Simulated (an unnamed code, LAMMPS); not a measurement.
# How settings change the result for glassy 68SiO2-14MgO-11ZnO-7BaO (mol %) (75 atoms), part 2 of 3

Aim: see how far forces, energy, pressure and gap of glassy 68SiO2-14MgO-11ZnO-7BaO (mol %) (75 atoms) move when the settings change, and what each change costs. A setting counts as converged where the r.m.s. difference of forces stays under 1 % of the r.m.s. force.

unnamed code; Kohn-Sham DFT, PBE, PAW (set soft_2), plane waves.

The cell: 19 Si, 4 Mg, 3 Zn, 2 Ba and 47 O. The quench rate of 25 K/ps is orders of magnitude faster than experiment. The starting topology of bonds comes from the classical model. Only the Γ point is sampled in the main run, in a cell whose shortest periodic width is 11 Å. Spin–orbit coupling is left out.

So far. Step 3 (Plane-wave single point): The r.m.s. force component of 0.93 eV/Å and the pressure of 0.91 GPa set the scale for the differences below.

### Step 4. Spin polarised

Spin is switched on, but no starting moments are typed.

input.yaml reads:

```yaml
crystal:
  lattice:
    - [10.6753, 0.0, 0.0]
    - [0.0, 10.6753, 0.0]
    - [0.0, 0.0, 10.6753]
  atoms:
    [... the 75 atom lines of step 3 ...]
kpoints:
  mp_grid: { grid: [1, 1, 1] }
hamiltonian:
  xc: pbe
scf:
  occupations: { method: fermi_dirac, width: 0.025 }
output:
  forces: true
  stress: true
  populations: true
  dos:
    method: { smearing: { sigma: 0.15 } }
    de: 0.1
    projected: { site_lists: { Ba: [Ba], Mg: [Mg], O: [O], Si: [Si], Zn: [Zn] } }
  eigenvalues: true
magnetization:
  spin_polarized: true
```

On the command line:

```bash
$ dft run input.yaml --threads 4 --pin off --max-ram 8192MiB --backend cpu --events-out ev --progress --plain --runs-dir out
```

Numbers of over 12 decimals in the logs are rounded to 6 here.

Output:

```text
[...]
Crystal: 75 atoms, lattice volume = 1216.579 Å³
Basis set: ecut = 420 eV, 23847 PW (Γ), exchange–correlation on 144×144×144 points (8 copies of the dense FFT grid, shifted against one another)
Bands: 302, of which v1, the nominal top of the filled ones, is band 227 counted from 1 (226 counted from 0)
Symmetry: 1 space group operations
[...]
k-points: 1
[...]
SCF iter   1: F=—  HF=-68415.188253 eV  |F-HF|=—  |Δ(HF+E_count)|=         —  Δρ=4.98e-2 (↑4.98e-2 ↓4.98e-2)  dr2=1.25e2  dr2_m=0.00e0  M=0.000 μB ∫|m|=0.000 μB  β_m=0.30  ethr=3.10e-3  ⟨swp⟩=6.0  Hψ=1389  notcnv=0  defer=68
[...]
spin=Collinear: Resta preconditioning applied to the charge; magnetization (m = ρ↑ − ρ↓) channel mixes plain (no charge-response kernel on spin).
SCF iter   2: F=—  HF=-68386.639298 eV  |F-HF|=—  |Δ(HF+E_count)|=    2.85e1  Δρ=2.54e-2 (↑2.54e-2 ↓2.54e-2)  dr2=3.80e1  dr2_m=0.00e0  M=0.000 μB ∫|m|=0.000 μB  β_m=0.44  ethr=3.10e-3  ⟨swp⟩=3.0  Hψ=567  notcnv=0  defer=69
SCF iter   3: F=—  HF=-68376.483994 eV  |F-HF|=—  |Δ(HF+E_count)|=    1.02e1  Δρ=1.03e-2 (↑1.03e-2 ↓1.03e-2)  dr2=5.79e0  dr2_m=0.00e0  M=0.000 μB ∫|m|=0.000 μB  β_m=0.63  ethr=3.10e-3  ⟨swp⟩=4.0  Hψ=816  notcnv=0  defer=70
[...]
SCF iter  15: F=-68375.395300 eV  HF=-68375.395300 eV  |F-HF|=1.24e-8  |Δ(HF+E_count)|=   1.10e-7  Δρ=7.16e-7 (↑7.16e-7 ↓7.16e-7)  dr2=3.65e-8  dr2_m=0.00e0  M=0.000 μB ∫|m|=0.000 μB  β_m=0.84  ethr=2.20e-11  ⟨swp⟩=17.0  Hψ=1943  notcnv=0
SCF iter  16: F=-68375.395300 eV  HF=-68375.395300 eV  |F-HF|=1.42e-8  |Δ(HF+E_count)|=  6.55e-10  Δρ=6.05e-7 (↑6.05e-7 ↓6.05e-7)  dr2=1.36e-8  dr2_m=0.00e0  M=0.000 μB ∫|m|=0.000 μB  ethr=8.04e-12  ⟨swp⟩=1.0  Hψ=765  notcnv=0
SCF 1 converged in 16 iterations: F = -68375.395300 eV  dr2 = 1.36e-8
[...]
SCF converged after 16 iterations
an eigenvalue changed by more than its tolerance at an iteration that met the thresholds in force, so the SCF went on 1 time: the last check found none over its tolerance
Magnetization: 0.0000 μB (227.0000 up, 227.0000 down)
Absolute magnetization: 0.0000 μB (∫|ρ↑−ρ↓|)
[...]
Per-site moments (μB) at R_I (Å): [(0.0, 0.648679), (0.0, 0.657756), (0.0, 0.651733), (0.0, 0.642491), (0.0, 0.650205), (0.0, 0.645547), (0.0, 0.642992), (0.0, 0.657306), [...]
Free energy (F): -68375.395300 eV
[...]
Internal energy: -68375.395300 eV  (E = F + TS)
E sigma→0 (E₀):  -68375.395300 eV
Fermi energy:    3.889941 eV
[...]
Σ components = -68375.395300   (vs F -68375.395300, Δ=0.00e0)
--- Forces (eV/Å), atoms counted from 1 ---
  atom   1  Si     2.15557473    -0.72958293    -0.93510576
  atom   2  Si     0.32085057    -0.19846521     1.15743680
  atom   3  Si     1.05801640     0.50695312    -0.45733797
  atom   4  Si     1.03517018     0.17945242     0.63152124
[...]
atom  75  O     -1.22971959     0.86302936    -0.70717053
  max |Σ_I F_I| component: 3.51e-5 eV/Å
--- Stress (GPa, compression-positive) ---
        0.222363      -1.541540       2.466280
       -1.541542      -0.339020       0.789854
        2.466280       0.789854       2.858127
  P = ⅓ Tr σ = 0.9138 GPa (9.138 kbar)
--- Band table (eV) ---
[...]
--- Löwdin populations: 75 sites ---
  site symbol       q [e]    m [muB]
     0     Si      2.2415     0.0000
     1     Si      2.2610     0.0000
     2     Si      2.2486     0.0000
[...]
74      O      6.8457     0.0000
  spilling = 0.012231 (of n_electrons = 454.000000)
```

It took 29 s on 4 threads of Arm Neoverse V1, shared host; peak memory 2.2 GiB.

The program notes that spin was on with no starting moments.

Forces differ from the reference by 0.022 meV/Å r.m.s., 0.0024 % of their size. The run ended on the unpolarised solution; from a start without moments that doesn't show that none is preferred.

Numbers from this run:

```
free energy                                      : -68375.3953 eV
free energy per atom                             : -911.6719 eV/atom
SCF cycles                                       : 16
pressure                                         : 0.9138 GPa
r.m.s. force component                           : 0.9278 eV/Å
longest force                                    : 2.96 eV/Å
Fermi energy                                     : 3.89 eV
gap (highest filled to lowest empty level) : 2.184 eV
spilling of the projection                       : 0.01223
```

Length of the force by element:

```csv
element,coordination,atoms,mean length of the force (eV/Å),spread,least,most
Ba,all,2,0.588,0.258,0.330,0.846
Mg,all,4,0.821,0.534,0.200,1.41
O,all,47,1.54,0.702,0.233,2.96
Si,all,19,1.52,0.566,0.533,2.94
Zn,all,3,1.16,0.291,0.929,1.57
```

Löwdin charges by element (they lack the spilled electrons, 0.074 e an atom on average):

```csv
element,coordination,atoms,mean charge (e),spread,least,most
Ba,all,2,1.85,0.0143,1.84,1.87
Mg,all,4,1.64,0.0151,1.62,1.66
O,all,47,-0.897,0.102,-1.07,-0.793
Si,all,19,1.73,0.0241,1.68,1.79
Zn,all,3,1.49,0.0068,1.49,1.50
```

States in the cell by windows of 1 eV, zero at the Fermi level; the larger projections on atomic orbitals stand beside the total:

```
from (eV)  to (eV)  total up  total down   O p  Si p  Zn d  O s
      -18      -17       5.0         5.0   0.2   1.3   0.0  8.0
      -17      -16       0.3         0.3   0.0   0.1   0.0  0.5
      -16      -15       0.0         0.0   0.0   0.0   0.0  0.0
      -15      -14       2.4         2.4   0.0   0.0   0.0  0.0
      -14      -13       0.7         0.7   0.0   0.0   0.0  0.0
      -13      -12       2.9         2.9   0.1   0.0   0.0  0.0
      -12      -11       0.8         0.8   1.1   0.1   0.0  0.1
      -11      -10       4.6         4.6   6.2   0.5   0.0  0.5
      -10       -9       5.3         5.3   7.3   0.9   0.0  0.5
       -9       -8       6.8         6.8   9.9   1.8   0.1  0.5
       -8       -7      13.2        13.2  19.8   4.6   0.9  0.2
       -7       -6      14.2        14.2  13.4   1.7  11.9  0.4
       -6       -5      22.9        22.9  29.4   2.7  10.5  1.5
       -5       -4      25.7        25.7  43.6   2.3   2.7  1.2
       -4       -3      28.5        28.5  51.5   1.5   2.0  0.6
       -3       -2      21.7        21.7  40.5   0.7   1.1  0.2
       -2       -1      11.8        11.8  22.0   0.5   0.5  0.1
       -1        0       0.3         0.3   0.6   0.0   0.0  0.0
        0        1       0.1         0.1   0.0   0.0   0.0  0.0
        1        2       0.9         0.9   0.1   0.0   0.0  0.2
        2        3       2.1         2.1   0.2   0.2   0.0  0.4
        3        4       7.8         7.8   0.8   1.2   0.0  0.8
        4        5       8.4         8.4   1.0   2.2   0.0  1.2
```

Between -26 and -18 eV lie 83 more states.

The stored curve holds about 418 of the 454 electrons; the rest, give or take the few that broadening carries across the Fermi level, lie in deeper levels below its range.

The levels nearest the highest filled one (over half full), pooled over k-points and spins:

```csv
level less the highest filled one (eV),occupation
-0.361,1
-0.361,1
-0.121,1
-0.121,1
0,1
0,1
2.18,0
2.18,0
3.48,0
3.48,0
4.05,0
4.05,0
```

### Step 5. Cutoff 250 eV

The basis is cut, and this run measures the price in accuracy. It goes from 420 to 250 eV.

Changes to input.yaml since step 4:

```diff
@@ -18,3 +18,3 @@
   dos:
-    method: { smearing: { sigma: 0.15 } }
+    method: { smearing: { sigma: 0.1 } }
     de: 0.1
@@ -22,3 +22,3 @@
   eigenvalues: true
-magnetization:
-  spin_polarized: true
+basis:
+  ecutwfc: "250 eV"
```

Output:

```text
Warning: basis.ecutwfc = 250 eV is below the records' recommended 420 eV, and the density's cutoff is lower with it unless basis.ecutrho_ratio is high enough to keep the records' density cutoff: compare with a run at a higher cutoff
[...]
Crystal: 75 atoms, lattice volume = 1216.579 Å³
Basis set: ecut = 250 eV, 11019 PW (Γ), exchange–correlation on 120×120×120 points (8 copies of the dense FFT grid, shifted against one another)
Bands: 302, of which v1, the nominal top of the filled ones, is band 227 counted from 1 (226 counted from 0)
Symmetry: 1 space group operations
[...]
k-points: 1
[...]
SCF iter   1: F=—  HF=-68289.387563 eV  |F-HF|=—  |Δ(HF+E_count)|=         —  Δρ=4.55e-2  dr2=8.13e0  ethr=1.77e-3  ⟨swp⟩=6.0  Hψ=1332  notcnv=0  defer=50
[...]
SCF iter  10: F=-68287.253776 eV  HF=-68287.253776 eV  |F-HF|=4.24e-8  |Δ(HF+E_count)|=   1.76e-7  Δρ=2.69e-6  dr2=7.48e-8  ethr=2.20e-11  ⟨swp⟩=18.0  Hψ=1955  notcnv=0
SCF 1 converged in 10 iterations: F = -68287.253776 eV  dr2 = 7.48e-8
[...]
SCF converged after 10 iterations
Free energy (F): -68287.253776 eV
[...]
Internal energy: -68287.253776 eV  (E = F + TS)
E sigma→0 (E₀):  -68287.253776 eV
Fermi energy:    3.856838 eV
[...]
--- Forces (eV/Å), atoms counted from 1 ---
  atom   1  Si     2.04778372    -0.69463318    -0.84973345
  atom   2  Si     0.32876861    -0.15153598     1.09962850
  atom   3  Si     1.04422533     0.50964604    -0.40061138
  atom   4  Si     0.99056807     0.10389520     0.56010299
  atom   5  Si    -1.46158457     0.93675634    -0.47100989
  atom   6  Si     0.46426625     0.86017928     0.35560087
  atom   7  Si    -0.17780912    -0.64399859     1.06431784
  atom   8  Si    -1.32025513     0.99377187    -0.38796625
  atom   9  Si    -0.94714567    -0.78494411    -0.49842759
  atom  10  Si    -0.25469427    -0.01009225     0.51072570
  atom  11  Si     0.14129178    -0.52163802    -1.53534809
  atom  12  Si     1.11112166    -2.02385677     1.67898466
  atom  13  Si    -1.36797740     0.09270924    -1.47428351
  atom  14  Si     0.72178201    -0.63375245    -0.30680308
[...]
atom  74  O      0.25070081    -2.60007792     0.30766330
  atom  75  O     -1.43766296     1.00639374    -0.95653601
  max |Σ_I F_I| component: 1.58e-4 eV/Å
--- Stress (GPa, compression-positive) ---
        1.642049      -1.548830       2.570652
       -1.548831       1.012306       0.918754
        2.570652       0.918755       4.513302
  P = ⅓ Tr σ = 2.3892 GPa (23.892 kbar)
--- Band table (eV) ---
[...]
--- Löwdin populations: 75 sites ---
  site symbol       q [e]
     0     Si      2.2095
     1     Si      2.2283
     2     Si      2.2147
[...]
74      O      6.8754
  spilling = 0.010780 (of n_electrons = 454.000000)
```

Wall time 9.2 s (4 threads); peak memory 0.89 GiB; 34 s of CPU time.

The program notes that the cutoff lies under the one recommended for these potentials.

Forces differ from the reference by 137 meV/Å r.m.s., 15 % of their size, far over a tolerance of 1 %; the energy by +1175 meV/atom, the pressure by +1.5 GPa and the gap by -0.045 eV. The setting is coarser than the default on purpose.

### Step 6. Dispersion D4

Semilocal functionals miss long-range dispersion, so a term for it is added. Such a term doesn't depend on the density, so the levels stay.

This step: Kohn-Sham DFT, PBE+D4, PAW (set soft_2), plane waves (unnamed code).

Changes to input.yaml since step 5:

```diff
@@ -11,2 +11,3 @@
   xc: pbe
+  dispersion: d4
 scf:
@@ -18,3 +19,3 @@
   dos:
-    method: { smearing: { sigma: 0.1 } }
+    method: { smearing: { sigma: 0.08 } }
     de: 0.1
@@ -22,3 +23 @@
   eigenvalues: true
-basis:
-  ecutwfc: "250 eV"
```

Output:

```text
[...]
Crystal: 75 atoms, lattice volume = 1216.579 Å³
Basis set: ecut = 420 eV, 23847 PW (Γ), exchange–correlation on 144×144×144 points (8 copies of the dense FFT grid, shifted against one another)
Bands: 302, of which v1, the nominal top of the filled ones, is band 227 counted from 1 (226 counted from 0)
Symmetry: 1 space group operations
[...]
k-points: 1
[...]
SCF iter   1: F=—  HF=-68386.555530 eV  |F-HF|=—  |Δ(HF+E_count)|=         —  Δρ=2.28e-3  dr2=1.58e-1  ethr=1.77e-3  ⟨swp⟩=6.0  Hψ=1326  notcnv=0  defer=56
[...]
SCF iter   9: F=—  HF=-68386.544605 eV  |F-HF|=—  |Δ(HF+E_count)|=   1.14e-6  Δρ=4.58e-6  dr2=3.40e-7  ethr=1.07e-9  ⟨swp⟩=2.0  Hψ=400  notcnv=0  defer=70
SCF iter  10: F=-68386.544606 eV  HF=-68386.544606 eV  |F-HF|=4.03e-8  |Δ(HF+E_count)|=   2.42e-7  Δρ=2.94e-6  dr2=9.93e-8  ethr=2.20e-11  ⟨swp⟩=17.0  Hψ=2122  notcnv=0
SCF 1 converged in 10 iterations: F = -68386.544606 eV  dr2 = 9.93e-8
[...]
SCF converged after 10 iterations
Free energy (F): -68386.544606 eV
[...]
Internal energy: -68386.544606 eV  (E = F + TS)
E sigma→0 (E₀):  -68386.544606 eV
Fermi energy:    3.889939 eV
[...]
Σ components = -68386.544606   (vs F -68386.544606, Δ=0.00e0)
--- Forces (eV/Å), atoms counted from 1 ---
  atom   1  Si     2.16761751    -0.69810966    -0.88095743
  atom   2  Si     0.35869544    -0.21768527     1.19036894
  atom   3  Si     1.02591273     0.52939145    -0.47350291
  atom   4  Si     1.04166895     0.18089546     0.63726769
[...]
atom  75  O     -1.22082397     0.85763239    -0.70514027
  max |Σ_I F_I| component: 7.21e-5 eV/Å
--- Stress (GPa, compression-positive) ---
       -1.086429      -1.536602       2.475539
       -1.536603      -1.669098       0.799841
        2.475539       0.799841       1.540452
  P = ⅓ Tr σ = -0.4050 GPa (-4.050 kbar)
--- Band table (eV) ---
[...]
--- Löwdin populations: 75 sites ---
  site symbol       q [e]
     0     Si      2.2415
     1     Si      2.2610
     2     Si      2.2486
[...]
74      O      6.8457
  spilling = 0.012231 (of n_electrons = 454.000000)
```

Run time: 18 s. Hardware: 4 threads; peak memory 1.4 GiB.

Forces differ from the reference by 20 meV/Å r.m.s., 2.1 % of their size; the pressure by -1.3 GPa.

### Step 7. Cutoff 300 eV

The basis is cut, and this run measures the price in accuracy. It goes from 420 to 300 eV.

This step: Kohn-Sham DFT, PBE, PAW (set soft_2), plane waves (unnamed code).

Changes to input.yaml since step 6:

```diff
@@ -11,3 +11,2 @@
   xc: pbe
-  dispersion: d4
 scf:
@@ -23 +22,3 @@
   eigenvalues: true
+basis:
+  ecutwfc: "300 eV"
```

Output:

```text
[...]
Crystal: 75 atoms, lattice volume = 1216.579 Å³
Basis set: ecut = 300 eV, 14363 PW (Γ), exchange–correlation on 128×128×128 points (8 copies of the dense FFT grid, shifted against one another)
Bands: 302, of which v1, the nominal top of the filled ones, is band 227 counted from 1 (226 counted from 0)
Symmetry: 1 space group operations
[...]
k-points: 1
[...]
SCF iter   1: F=—  HF=-68353.726349 eV  |F-HF|=—  |Δ(HF+E_count)|=         —  Δρ=1.63e-2  dr2=9.25e-1  ethr=1.77e-3  ⟨swp⟩=6.0  Hψ=1319  notcnv=0  defer=52
[...]
SCF iter  10: F=-68353.711871 eV  HF=-68353.711871 eV  |F-HF|=3.16e-8  |Δ(HF+E_count)|=   1.18e-8  Δρ=2.87e-6  dr2=9.30e-8  ethr=2.20e-11  ⟨swp⟩=17.0  Hψ=2208  notcnv=0
SCF 1 converged in 10 iterations: F = -68353.711871 eV  dr2 = 9.30e-8
[...]
SCF converged after 10 iterations
Free energy (F): -68353.711871 eV
[...]
Internal energy: -68353.711871 eV  (E = F + TS)
E sigma→0 (E₀):  -68353.711871 eV
Fermi energy:    3.882612 eV
[...]
--- Forces (eV/Å), atoms counted from 1 ---
  atom   1  Si     2.15946142    -0.73682237    -0.93864559
  atom   2  Si     0.29902604    -0.20250788     1.17040442
  atom   3  Si     1.05300667     0.50726882    -0.46374308
  atom   4  Si     1.04294923     0.20434987     0.65960489
  atom   5  Si    -1.48968344     1.02813188    -0.54712820
  atom   6  Si     0.58656295     0.86240076     0.41759748
  atom   7  Si    -0.17714607    -0.63736323     1.20199542
  atom   8  Si    -1.36595348     1.06738004    -0.42053627
  atom   9  Si    -0.99605608    -0.77663985    -0.39026169
  atom  10  Si    -0.28913711     0.05136215     0.43835358
  atom  11  Si     0.05011608    -0.48576532    -1.61348744
  atom  12  Si     1.07756677    -2.10461191     1.77915518
  atom  13  Si    -1.35923901     0.16476879    -1.57395052
  atom  14  Si     0.79438220    -0.65216261    -0.29712306
[...]
atom  74  O      0.01232812    -2.58712742     0.27385556
  atom  75  O     -1.23824507     0.85777594    -0.69905154
  max |Σ_I F_I| component: 1.26e-4 eV/Å
--- Stress (GPa, compression-positive) ---
        0.164605      -1.522826       2.473710
       -1.522828      -0.437703       0.767648
        2.473710       0.767648       2.744002
  P = ⅓ Tr σ = 0.8236 GPa (8.236 kbar)
--- Band table (eV) ---
[...]
--- Löwdin populations: 75 sites ---
  site symbol       q [e]
     0     Si      2.2265
     1     Si      2.2459
     2     Si      2.2334
[...]
74      O      6.8596
  spilling = 0.011486 (of n_electrons = 454.000000)
```

The job ended after 11 s (4 threads; peak memory 1 GiB).

Forces differ from the reference by 20 meV/Å r.m.s., 2.1 % of their size, over a tolerance of 1 %; the energy by +289 meV/atom, the pressure by -0.090 GPa and the gap by -0.018 eV. The setting is coarser than the default on purpose.

### Step 8. Functional BLYP

BLYP pairs Becke exchange with LYP correlation, a common choice for molecules and liquids; it tends to underbind solids.

This step: Kohn-Sham DFT, BLYP, PAW (set soft_2), plane waves (unnamed code).

input.yaml, the sections that differ from step 7:

```yaml
hamiltonian:
  xc: blyp
output:
  forces: true
  stress: true
  populations: true
  dos:
    method: { smearing: { sigma: 0.1 } }
    de: 0.1
    projected: { site_lists: { Ba: [Ba], Mg: [Mg], O: [O], Si: [Si], Zn: [Zn] } }
  eigenvalues: true
# crystal, kpoints, scf: as in step 7
# basis: removed
```

Output:

```text
[...]
Crystal: 75 atoms, lattice volume = 1216.579 Å³
Basis set: ecut = 420 eV, 23847 PW (Γ), exchange–correlation on 144×144×144 points (8 copies of the dense FFT grid, shifted against one another)
Bands: 302, of which v1, the nominal top of the filled ones, is band 227 counted from 1 (226 counted from 0)
Symmetry: 1 space group operations
[...]
k-points: 1
[...]
SCF iter   1: F=—  HF=-68621.422732 eV  |F-HF|=—  |Δ(HF+E_count)|=         —  Δρ=1.32e-2  dr2=1.40e0  ethr=1.77e-3  ⟨swp⟩=6.0  Hψ=1324  notcnv=0  defer=56
[...]
SCF iter  10: F=—  HF=-68621.034101 eV  |F-HF|=—  |Δ(HF+E_count)|=   3.39e-8  Δρ=3.00e-6  dr2=1.44e-7  ethr=4.58e-10  ⟨swp⟩=2.0  Hψ=421  notcnv=0  defer=70
SCF iter  11: F=-68621.034101 eV  HF=-68621.034101 eV  |F-HF|=4.34e-9  |Δ(HF+E_count)|=   1.89e-7  Δρ=1.72e-6  dr2=3.50e-8  ethr=2.20e-11  ⟨swp⟩=18.0  Hψ=2053  notcnv=0
SCF 1 converged in 11 iterations: F = -68621.034101 eV  dr2 = 3.50e-8
[...]
SCF converged after 11 iterations
Free energy (F): -68621.034101 eV
[...]
Internal energy: -68621.034101 eV  (E = F + TS)
E sigma→0 (E₀):  -68621.034101 eV
Fermi energy:    4.114184 eV
[...]
Σ components = -68621.034101   (vs F -68621.034101, Δ=0.00e0)
--- Forces (eV/Å), atoms counted from 1 ---
  atom   1  Si     2.07710746    -0.70708725    -0.91567131
  atom   2  Si     0.29909552    -0.16191995     1.11599640
  atom   3  Si     1.01013291     0.47843513    -0.45666648
  atom   4  Si     0.97967080     0.10199250     0.63836440
[...]
atom  75  O     -1.22558401     0.86379987    -0.71761614
  max |Σ_I F_I| component: 1.64e-4 eV/Å
--- Stress (GPa, compression-positive) ---
        1.478775      -1.537642       2.405353
       -1.537637       0.897234       0.822997
        2.405352       0.822998       4.127681
  P = ⅓ Tr σ = 2.1679 GPa (21.679 kbar)
--- Band table (eV) ---
[...]
--- Löwdin populations: 75 sites ---
  site symbol       q [e]
     0     Si      2.2209
     1     Si      2.2398
     2     Si      2.2271
[...]
74      O      6.8574
  spilling = 0.012007 (of n_electrons = 454.000000)
```

Wall time 20 s (4 threads); peak memory 1.4 GiB.

Forces differ from the reference by 38 meV/Å r.m.s., 4.1 % of their size; the pressure by +1.3 GPa and the gap by -0.035 eV.

(Continued in part 3 of 3.)

[Logs are printed without paths, hosts, clocks, repeated set-up lines and the standing remarks that a program may print on its own settings, such as how far it seeks lower states.]

[Hosts, paths, dates, database ids (printed as entryN), source tags and the programs' standing remarks are cut or masked in the printed files.]
